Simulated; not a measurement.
# LaH3 (model cell, started as ReO3 type): following an unstable mode

Aim: this structure of LaH3 (model cell, started as ReO3 type) is to be tested for unstable modes, and one is followed downhill.

Main program and level: unnamed code; DFT PBE, scalar-relativistic, plane waves, PAW.

The structure was built from a prototype and need not be the compound's stable phase.

## Step 1: Starting point

The structure is cubic, space group Pm-3m (No. 221). Conventional cell: a = 4.631 Å, b = 4.631 Å, c = 4.631 Å, α = 90.00°, β = 90.00°, γ = 90.00°. Nearest to La lie 6 H at 2.32 Å. H has 2 La at 2.32 Å nearest. Farther neighbours are not listed.

## Step 2: Phonons on a q mesh

The cell comes from relaxations at this level that are not shown. Stability and thermal properties need the whole zone. Linear response on a 4×4×4 q mesh gives force constants as far as a supercell of that size would, and the tensors from the zone-centre run are typed in so that the long-range dipole term is interpolated apart.

input.yaml reads:

```yaml
crystal:
  lattice:
    - [4.6307254112, 0.0, 0.0]
    - [0.0, 4.6307254112, 0.0]
    - [0.0, 0.0, 4.6307254112]
  atoms:
    - { symbol: La, position: [0.0, 0.0, 0.0] }
    - { symbol: H, position: [0.5, 0.0, 0.0] }
    - { symbol: H, position: [0.0, 0.5, 0.0] }
    - { symbol: H, position: [0.0, 0.0, 0.5] }
kpoints:
  mp_grid: { grid: [8, 8, 8] }
hamiltonian:
  xc: pbe
scf:
  occupations: { method: fixed }
output:
  eigenvalues: true
phonons:
  method: dfpt
  qmesh: [4, 4, 4]
  temperatures: { t_max: 1000, t_step: 50 }
  qpath:
    path:
      - [[0.0, 0.0, 0.0], [0.0, 0.5, 0.0], [0.5, 0.5, 0.0], [0.0, 0.0, 0.0], [0.5, 0.5, 0.5], [0.0, 0.5, 0.0]]
      - [[0.5, 0.5, 0.5], [0.5, 0.5, 0.0]]
    npoints: 10
  non_analytic_term:
    high_frequency_dielectric_tensor: [[3.1192, 0.0, 0.0], [0.0, 3.1192, 0.0], [0.0, 0.0, 3.1192]]
    born_effective_charges:
      - { species: La, tensor: [[3.2115, 0.0, 0.0], [0.0, 3.2115, 0.0], [0.0, 0.0, 3.2115]] }
      - { species: H, tensor: [[-1.8968, 0.0, 0.0], [0.0, -0.6573, 0.0], [0.0, 0.0, -0.6573]] }
      - { species: H, tensor: [[-0.6573, 0.0, 0.0], [0.0, -1.8968, 0.0], [0.0, 0.0, -0.6573]] }
      - { species: H, tensor: [[-0.6573, 0.0, 0.0], [0.0, -0.6573, 0.0], [0.0, 0.0, -1.8968]] }
    source: "zone-centre run at this cell"
```

Command:

```
dft run input.yaml --threads 4 --pin off --max-ram 7168MiB --backend cpu --events-out ev --progress --plain --runs-dir out
```

Numbers of over 12 decimals in the logs are rounded to 6 here.

What it wrote:

```text
Engine: dft, aarch64-unknown-linux-gnu
Pseudopotentials: kind: paw
Pseudopotential: La, paw, valence charge 11, recommended cutoff 420 eV (normal), La.paw
Pseudopotential: H, paw, valence charge 1, recommended cutoff 420 eV (normal), H.paw
Functional definition: PBE
  parameter kappa = 0.804
  parameter beta = 0.066725
  exchange = pbe_x(kappa = kappa, mu = beta*pi^2/3)
  correlation = pbe_c(beta = beta)
Crystal: 4 atoms, lattice volume = 99.300 Å³
Basis set: ecut = 420 eV, 1935 PW (Γ), exchange–correlation on 64×64×64 points (8 copies of the dense FFT grid, shifted against one another)
Bands: 11, of which v1, the nominal top of the filled ones, is band 7 counted from 1 (6 counted from 0)
Symmetry: 48 space group operations
k-points: 35 of 512
Non-local potential: La, projectors of the file, l = 0: 3, l = 1: 2, l = 2: 2, l = 3: 3
Non-local potential: H, projectors of the file, l = 0: 2, l = 1: 1
PAW form: soft (Blöchl's): semilocal exchange-correlation on the pseudo side does not see the compensation charge
PAW one-centre angular grid: La, 590 points (default); XC on 64 Gauss nodes
PAW one-centre angular grid: H, 110 points (default); XC on 64 Gauss nodes
Initial density: superposition of atomic densities (neutral atoms: chi_scale 0, normalization atom), corrected by the library's trained network
Initial wavefunctions: pseudopotential atomic-orbital guess
Functional: x = pbe(κ = 0.804, μ = 0.219515), c = pbe(β = 0.066725)
SCF iter   1: F=—  HF=-6298.239730 eV  |F-HF|=—  |Δ(HF+E_count)|=         —  Δρ=7.32e-3  dr2=6.16e-2  ethr=1.77e-3  ⟨swp⟩=3.1  Hψ=1838  notcnv=0  defer=2
preconditioner: auto → Resta (q_TF=auto, 1.968 Å⁻¹)  ε∞=5.1  [insulator: Δε(μ)=2.283 eV  Ē_g=4.520 eV  n_scr=18 (ndim 8)  ℏωp=9.1 eV  f_vac=0.145  ε∞_Penn≈5.1  vacuum switching on, ρ_ref=1.5e-3 e/Å³]
SCF iter   2: F=—  HF=-6298.223978 eV  |F-HF|=—  |Δ(HF+E_count)|=   1.58e-2  Δρ=2.84e-3  dr2=1.20e-2  ethr=4.40e-4  ⟨swp⟩=3.8  Hψ=1022  notcnv=0  defer=31
SCF iter   3: F=—  HF=-6298.222455 eV  |F-HF|=—  |Δ(HF+E_count)|=   1.52e-3  Δρ=8.46e-4  dr2=2.02e-3  ethr=8.54e-5  ⟨swp⟩=2.5  Hψ=598  notcnv=0  defer=46
SCF iter   4: F=—  HF=-6298.222664 eV  |F-HF|=—  |Δ(HF+E_count)|=   2.08e-4  Δρ=1.99e-4  dr2=7.90e-5  ethr=1.45e-5  ⟨swp⟩=2.7  Hψ=624  notcnv=0  defer=55
SCF iter   5: F=—  HF=-6298.222817 eV  |F-HF|=—  |Δ(HF+E_count)|=   1.54e-4  Δρ=6.40e-5  dr2=5.81e-6  ethr=5.64e-7  ⟨swp⟩=2.3  Hψ=654  notcnv=0  defer=56
SCF iter   6: F=—  HF=-6298.222834 eV  |F-HF|=—  |Δ(HF+E_count)|=   1.62e-5  Δρ=1.17e-5  dr2=2.56e-7  ethr=4.15e-8  ⟨swp⟩=2.5  Hψ=641  notcnv=0  defer=20
SCF iter   7: F=—  HF=-6298.222835 eV  |F-HF|=—  |Δ(HF+E_count)|=   1.16e-6  Δρ=2.93e-6  dr2=9.71e-9  ethr=1.83e-9  ⟨swp⟩=2.0  Hψ=497  notcnv=0  defer=1
SCF iter   8: F=—  HF=-6298.222835 eV  |F-HF|=—  |Δ(HF+E_count)|=   6.75e-8  Δρ=4.34e-7  dr2=2.35e-10  ethr=6.93e-11  ⟨swp⟩=2.0  Hψ=534  notcnv=0  defer=1
SCF iter   9: F=-6298.222835 eV  HF=-6298.222835 eV  |F-HF|=5.64e-11  |Δ(HF+E_count)|=   2.01e-9  Δρ=8.29e-8  dr2=5.71e-12  ethr=1.00e-12  ⟨swp⟩=5.6  Hψ=2469  notcnv=0
SCF 1 converged in 9 iterations: F = -6298.222835 eV  dr2 = 5.71e-12
  greatest PAW one-centre occupation: 0.973 electrons in one spin orbital (limit 2), on the La atom at site 0 (counted from 0), in its partial waves of l = 0
NSCF: frozen V_eff on 35 k-points
NSCF: frozen V_eff on 125 k-points
DFPT response loops at q = (0, 0, 0) (fractional): preconditioner auto → none (the input reference at scf.mixing.eps_inf says where Resta's filter doesn't serve); β = 0.50; Broyden in place of MSR1
NSCF: frozen V_eff on 400 k-points
DFPT response loops at q = (0, 0, 0.25) (fractional): mixed as the last ones told, above
NSCF: frozen V_eff on 250 k-points
DFPT response loops at q = (0, 0, -0.5) (fractional): mixed as the last ones told, above
NSCF: frozen V_eff on 640 k-points
DFPT response loops at q = (0, 0.25, 0.25) (fractional): mixed as the last ones told, above
NSCF: frozen V_eff on 400 k-points
DFPT response loops at q = (0, 0.25, -0.5) (fractional): mixed as the last ones told, above
NSCF: frozen V_eff on 250 k-points
DFPT response loops at q = (0, -0.5, -0.5) (fractional): mixed as the last ones told, above
NSCF: frozen V_eff on 1024 k-points
DFPT response loops at q = (0.25, 0.25, 0.25) (fractional): mixed as the last ones told, above
NSCF: frozen V_eff on 640 k-points
DFPT response loops at q = (0.25, 0.25, -0.5) (fractional): mixed as the last ones told, above
NSCF: frozen V_eff on 400 k-points
DFPT response loops at q = (0.25, -0.5, -0.5) (fractional): mixed as the last ones told, above
NSCF: frozen V_eff on 250 k-points
DFPT response loops at q = (-0.5, -0.5, -0.5) (fractional): mixed as the last ones told, above
SCF converged after 9 iterations
Free energy (F): -6298.222835 eV
Harris-Foulkes:  -6298.222835 eV  (|F-HF|=5.64e-11)
Internal energy: -6298.222835 eV  (E = F + TS)
E sigma→0 (E₀):  -6298.222835 eV
Fermi energy:    0.765090 eV
--- Per-component energies (eV) ---
  E_band       = -150.419345
  E_kinetic    = 229.224186
  E_local      = -731.428249  (includes V_loc(G=0)·N_el)
  E_nonlocal   = 101.055828
  E_hartree    = 248.618743
  E_xc         = -164.527509
  E_vxc        = -179.675630  (∫ρ·V_xc dr)
  E_paw        = -5418.868563  (= ΣΔE_a)
  E_vpaw       = -66.829240  (= ΣTr[D̂ρ^β])
  E_aug_tail   = -0.003717  (compensation charges beyond the density's cutoff)
  E_ewald      = -562.293553
  E_smearing   = -0.000000  (= −TS)
  E_closure    = 0.000000  (closes the sum)
  Σ components = -6298.222835   (vs F -6298.222835, Δ=0.00e0)
--- Band table (eV; the first three rows and the last of 35) ---
  k-point 0: bands = [... 3 lower, -14.3197, -1.8632, -1.2082, -1.2082, 3.9834, 3.9834, 3.9834, 4.0046]
  k-point 1: bands = [... 3 lower, -14.3185, -1.7712, -1.1973, -1.0607, 3.9757, 3.9858, 3.9871, 3.9871]
  k-point 2: bands = [... 3 lower, -14.3157, -1.6185, -1.1705, -0.5729, 3.9364, 3.9564, 3.9932, 3.9932]
  k-point 34: bands = [... 3 lower, -14.4902, 0.7651, 0.7651, 0.7651, 3.3175, 3.3175, 3.3175, 3.9511]
--- Phonons (Γ-DFPT): 3 representative perturbations + reference (Σ response iterations 9) ---
  ASR residual: 1.078e-4 → 0.000e0 eV/Å²; symmetrization residual: 1.083e-7 eV/Å²
  ASR residual per site (eV/Å²): 1.08e-4 1.49e-5 1.49e-5 1.49e-5
  Γ frequencies (cm⁻¹): -254.33 -254.33 -254.33 0.00 0.00 0.00 46.31 46.31 46.31 1140.25 1140.25 1140.25
--- Phonons (arbitrary-q DFPT): 10 irreducible q on the 4×4×4 mesh ---
  q = [0.0000, 0.0000, 0.0000] (star 1, of the zone-centre solve; hermiticity 4.53e-8, symmetrization 1.58e-12): -254.33 -254.33 -254.33 -0.00 0.00 0.00 46.31 46.31 46.31 1140.25 1140.25 1140.25
  q = [0.0000, 0.0000, 0.2500] (star 6, 7 solved perturbations in 1240 linear systems a pass and spin channel, the states on 200 of 512 k-point pairs; hermiticity 2.96e-8, symmetrization 1.66e-13): -204.23 -204.23 -189.46 -20.21 -20.21 79.09 224.70 224.70 403.22 1139.84 1139.84 1429.23
  q = [0.0000, 0.0000, -0.5000] (star 3, 7 solved perturbations in 775 linear systems a pass and spin channel, the states on 125 of 512 k-point pairs; hermiticity 2.73e-8, symmetrization 6.38e-10): -200.16 -200.16 -92.74 -28.21 -28.21 104.92 338.60 338.60 456.46 1139.42 1139.42 1470.03
  q = [0.0000, 0.2500, 0.2500] (star 12, 7 solved perturbations in 1960 linear systems a pass and spin channel, the states on 320 of 512 k-point pairs; hermiticity 4.23e-8, symmetrization 1.73e-14): -163.27 -29.14 49.23 79.02 154.37 157.65 200.97 237.03 480.61 1139.47 1254.51 1448.08
  q = [0.0000, 0.2500, -0.5000] (star 12, 12 solved perturbations on 200 of 512 k-point pairs; hermiticity 2.85e-8, symmetrization 1.09e-8): -43.80 -35.97 35.85 106.40 148.16 191.42 292.91 333.31 533.14 1139.09 1281.25 1482.53
  q = [0.0000, -0.5000, -0.5000] (star 3, 7 solved perturbations in 775 linear systems a pass and spin channel, the states on 125 of 512 k-point pairs; hermiticity 1.43e-8, symmetrization 5.11e-9): -40.24 92.48 92.48 136.80 259.61 259.61 327.94 327.94 581.88 1138.76 1340.81 1505.29
  q = [0.2500, 0.2500, 0.2500] (star 8, 3 solved perturbations in 1088 linear systems a pass and spin channel, the states on 512 of 512 k-point pairs; hermiticity 2.81e-8, symmetrization 4.43e-14): -148.79 12.80 12.80 88.25 88.25 91.66 382.44 382.44 493.80 1254.34 1254.34 1465.80
  q = [0.2500, 0.2500, -0.5000] (star 12, 7 solved perturbations in 1960 linear systems a pass and spin channel, the states on 320 of 512 k-point pairs; hermiticity 3.13e-8, symmetrization 3.22e-9): -88.99 14.25 84.52 87.04 107.01 182.46 398.87 464.19 533.56 1254.18 1295.80 1495.48
  q = [0.2500, -0.5000, -0.5000] (star 6, 7 solved perturbations in 1240 linear systems a pass and spin channel, the states on 200 of 512 k-point pairs; hermiticity 2.03e-8, symmetrization 1.33e-9): 82.64 90.56 90.56 133.40 142.98 142.98 480.93 480.93 566.29 1270.79 1340.73 1516.71
  q = [-0.5000, -0.5000, -0.5000] (star 1, 3 solved perturbations in 275 linear systems a pass and spin channel, the states on 125 of 512 k-point pairs; hermiticity 7.76e-9, symmetrization 3.87e-9): 121.10 121.10 121.10 129.91 129.91 129.91 550.23 550.23 550.23 1340.65 1340.65 1534.21
  sum rule: each row above includes the acoustic sum rule's correction from the zone centre's row sums; it moved no ω² by more than (2.00 cm⁻¹)²
  mesh force constants: q→R imaginary residual 4.02e-43; ASR residual 1.078e-4 → 0.000e0 eV/Å²; symmetrization residual 5.329e-15 eV/Å²
  interpolated dispersion: 63 rows × 12 modes
  density of states and harmonic sums: on the 16×16×16 q-mesh, interpolated from the force constants of a 4×4×4 supercell (with the dipole–dipole term of supplied tensors)
  largest difference from the sums on the solved wave vectors: F 1.02e-2 eV, S 1.62e-5 and C_V 6.70e-6 eV/K
  zero-point energy: 0.342837 eV/cell   skipped modes (ω ≤ 0): 325, of them read as no rigid motion or as one in doubt: 322 (1.875e0 modes/cell left out, lowest -254.33 cm⁻¹)   left out of the sums: 1.56e-1 of the cell's modes: C_V's classical limit lies that fraction below 3 k_B per atom; for a crystal, a wire or a layer, F and S can be off by more, and a phonons.interpolated_qmesh denser along its periods is the remedy for the sampling
```

It took 3.6 min on 4 threads of Arm Neoverse V2, shared host; peak memory 1.5 GiB.

This step gave:

```
gap on the k-mesh                                       : 2.199 eV
volume per atom                                         : 24.82 Å³
sum-rule residual before enforcement                    : 1.08e-4 eV/Å²
lowest frequency on the path                            : -254.3 cm⁻¹
point group                                             : m-3m
highest frequency on the path or at a solved wavevector : 1534 cm⁻¹
highest optical mode at the zone centre (no LO-TO term) : 1140 cm⁻¹
lowest optical zone-centre mode                         : -254.3 cm⁻¹
lowest mode on the q mesh (acoustic modes at Γ apart)   : -254.3 cm⁻¹
```

Frequencies (cm⁻¹) solved at each irreducible wavevector; negative means imaginary. Frequencies by wavevector, by row:

```
q in reciprocal lattice units  star  mode 1  mode 2  mode 3  mode 4  mode 10  mode 11  mode 12
                        0 0 0     1  -254.3  -254.3  -254.3       0     1140     1140     1140
                     0 0 0.25     6  -204.2  -204.2  -189.5   -20.2     1140     1140     1429
                     0 0 -0.5     3  -200.2  -200.2   -92.7   -28.2     1139     1139     1470
                  0 0.25 0.25    12  -163.3   -29.1    49.2      79     1140     1254     1448
                  0 0.25 -0.5    12   -43.8     -36    35.9   106.4     1139     1281     1482
                  0 -0.5 -0.5     3   -40.2    92.5    92.5   136.8     1139     1341     1505
               0.25 0.25 0.25     8  -148.8    12.8    12.8    88.2     1254     1254     1466
               0.25 0.25 -0.5    12     -89    14.2    84.5      87     1254     1296     1496
               0.25 -0.5 -0.5     6    82.6    90.6    90.6   133.4     1271     1341     1517
               -0.5 -0.5 -0.5     1   121.1   121.1   121.1   129.9     1341     1341     1534
```

Interpolated from a 4×4×4 q mesh, with the LO-TO term (at Γ the limit along the path; where Γ stands inside the path, tables give the limit on arrival). The phonon branches at the labelled points (cm⁻¹):

| point | branch 1 | branch 2 | branch 3 | branch 4 | branch 9 | branch 10 | branch 11 | branch 12 |
| --- | --- | --- | --- | --- | --- | --- | --- | --- |
| Γ | -254 | -254 | -254 | 0 | 321 | 1140 | 1140 | 1384 |
| halfway | -204 | -204 | -190 | -20 | 403 | 1140 | 1140 | 1429 |
| X | -200 | -200 | -93 | -28 | 456 | 1139 | 1139 | 1470 |
| halfway | -44 | -36 | 36 | 106 | 533 | 1139 | 1281 | 1482 |
| M | -40 | 92 | 92 | 137 | 582 | 1139 | 1341 | 1505 |
| halfway | -163 | -29 | 49 | 79 | 481 | 1140 | 1254 | 1448 |
| Γ | -254 | -254 | -254 | 0 | 321 | 1140 | 1140 | 1384 |
| halfway | -149 | 13 | 13 | 88 | 494 | 1254 | 1254 | 1466 |
| R | 121 | 121 | 121 | 130 | 550 | 1341 | 1341 | 1534 |
| halfway | -89 | 14 | 84 | 87 | 534 | 1254 | 1296 | 1496 |
| X | -200 | -200 | -93 | -28 | 456 | 1139 | 1139 | 1470 |
| jump to R | 121 | 121 | 121 | 130 | 550 | 1341 | 1341 | 1534 |
| halfway | 83 | 91 | 91 | 133 | 566 | 1271 | 1341 | 1517 |
| M | -40 | 92 | 92 | 137 | 582 | 1139 | 1341 | 1505 |

Symmetry leaves 10 wavevectors to solve. The lowest mode among them, the acoustic zeros apart, lies at Γ and is imaginary, 254.3i cm⁻¹, so the energy falls along it.

## Step 3: The mode frozen in, largest atomic shift 0 Å

The mode followed lies at Γ with frequency 254.3i cm⁻¹ and is 3-fold degenerate, the softest among the wavevectors solved. At small amplitude the distorted cell has space group no. 155 by a symmetry search on the positions. The undistorted cell that holds it gives the zero of energy on the same k mesh.

input.yaml, the sections that differ from step 2:

```yaml
scf:
  occupations: { method: gaussian, width: 0.02 }
output:
  forces: true
  stress: true
  eigenvalues: true
# crystal, kpoints, hamiltonian: as in step 2
# phonons: removed
```

What it wrote:

```text
[...]
Crystal: 4 atoms, lattice volume = 99.300 Å³
Basis set: ecut = 420 eV, 1935 PW (Γ), exchange–correlation on 64×64×64 points (8 copies of the dense FFT grid, shifted against one another)
Bands: 11, of which v1, the nominal top of the filled ones, is band 7 counted from 1 (6 counted from 0)
Symmetry: 48 space group operations
[...]
k-points: 35 of 512
[...]
--- Band table (eV; the first three rows and the last of 35) ---
  k-point 0: bands = [... 3 lower, -14.3197, -1.8631, -1.2082, -1.2082, 3.9835, 3.9835, 3.9835, 4.0046]
  k-point 1: bands = [... 3 lower, -14.3185, -1.7711, -1.1972, -1.0606, 3.9757, 3.9858, 3.9871, 3.9871]
  k-point 2: bands = [... 3 lower, -14.3157, -1.6184, -1.1705, -0.5729, 3.9364, 3.9564, 3.9932, 3.9932]
  k-point 34: bands = [... 3 lower, -14.4902, 0.7651, 0.7651, 0.7651, 3.3176, 3.3176, 3.3176, 3.9512]
[key lines of the parts left out:]
SCF converged after 7 iterations
Free energy (F): -6298.222835 eV
Fermi energy:    1.864364 eV
P = ⅓ Tr σ = -0.0038 GPa (-0.038 kbar)
```

It took 0.65 s on 4 threads; peak memory 0.37 GiB; 2.1 s of CPU time.

Numbers from this step:

* pressure: -0.003839 GPa
* energy from the undistorted cell: 0 meV/atom

At this level the gap is 2.20 eV on the k-mesh of the self-consistent run, which can miss the band edges.

## Step 4: The mode frozen in, largest atomic shift 0.32 Å

The atoms are moved along the unstable eigenvector, the largest shift by 0.32 Å, with the cell fixed.

input.yaml, the sections that differ from step 3:

```yaml
crystal:
  lattice:
    - [4.6307254112, 0.0, 0.0]
    - [0.0, 4.6307254112, 0.0]
    - [0.0, 0.0, 4.6307254112]
  atoms:
    - { symbol: La, position: [0.0, 0.0, 0.0] }
    - { symbol: H, position: [0.5, -0.0488636552, 0.0488636552] }
    - { symbol: H, position: [-0.0488636552, 0.5, -0.0488636552] }
    - { symbol: H, position: [0.0488636552, 0.0488636552, 0.5] }
# kpoints, hamiltonian, scf, output: as in step 3
```

What it wrote:

```text
[...]
Crystal: 4 atoms, lattice volume = 99.300 Å³
Basis set: ecut = 420 eV, 1935 PW (Γ), exchange–correlation on 64×64×64 points (8 copies of the dense FFT grid, shifted against one another)
Bands: 11, of which v1, the nominal top of the filled ones, is band 7 counted from 1 (6 counted from 0)
Symmetry: 6 space group operations
[...]
k-points: 65 of 512 (time reversal used)
[...]
--- Band table (eV; the first three rows and the last of 65) ---
  k-point 0: bands = [... 3 lower, -14.3924, -1.8746, -1.0639, -1.0639, 3.8521, 3.8677, 3.8677, 3.8918]
  k-point 1: bands = [... 3 lower, -14.3923, -1.7803, -1.0566, -0.9279, 3.8483, 3.8651, 3.8718, 3.8793]
  k-point 2: bands = [... 3 lower, -14.3896, -1.6058, -1.0303, -0.5013, 3.8241, 3.8428, 3.8754, 3.8783]
  k-point 64: bands = [... 3 lower, -14.5512, 0.5323, 0.5323, 0.8562, 3.3084, 3.4744, 3.4744, 3.8329]
[key lines of the parts left out:]
SCF converged after 7 iterations
Free energy (F): -6298.241518 eV
Fermi energy:    1.971588 eV
P = ⅓ Tr σ = -1.0125 GPa (-10.125 kbar)
```

Wall time 1.6 s (4 threads); peak memory 0.43 GiB.

This step gave:

* pressure: -1.012 GPa
* gap on the k-mesh: 2.231 eV
* energy from the undistorted cell: -4.671 meV/atom

The energy, extrapolated to zero smearing, is -4.67 meV/atom against the undistorted cell.

The run ends at a pressure of -1.01 GPa, with forces up to 0.0052 eV/Å.

## Step 5: Energy along the mode, all amplitudes (two of the runs are shown above)

An imaginary frequency means negative curvature, so the energy should fall and then rise again as anharmonic terms take over.

Numbers from this step:

```
depth at the lowest point sampled  : 4.671 meV/atom
largest atomic shift at that point : 0.32 Å
```

The energy from the parent by largest atomic shift:

```
largest atomic shift (Å)  energy from the parent (meV/atom)
                   0.000                                  0
                   0.040                             -0.143
                   0.080                             -0.556
                   0.140                              -1.58
                   0.220                              -3.27
                   0.320                              -4.67
                   0.450                              -2.14
                   0.600                               12.1
```

Displacement at unit largest shift by atom:

```csv
atom,x (Å),y (Å),z (Å),size
La1,0.000,0.000,0.000,0.000
H2,0.000,-0.707,0.707,1.000
H3,-0.707,0.000,-0.707,1.000
H4,0.707,0.707,0.000,1.000
```

The lowest of the steps tried is at 0.32 Å, 4.67 meV/atom below the parent; the bottom of the well need not coincide with a step.

[end of part 1 of 3]

[Logs are printed without paths, hosts, clocks, repeated set-up lines and the standing remarks that a program may print on its own settings, such as how far it seeks lower states.]

[Hosts, paths, dates, database ids (printed as entryN), source tags and the programs' standing remarks are cut or masked in the printed files.]
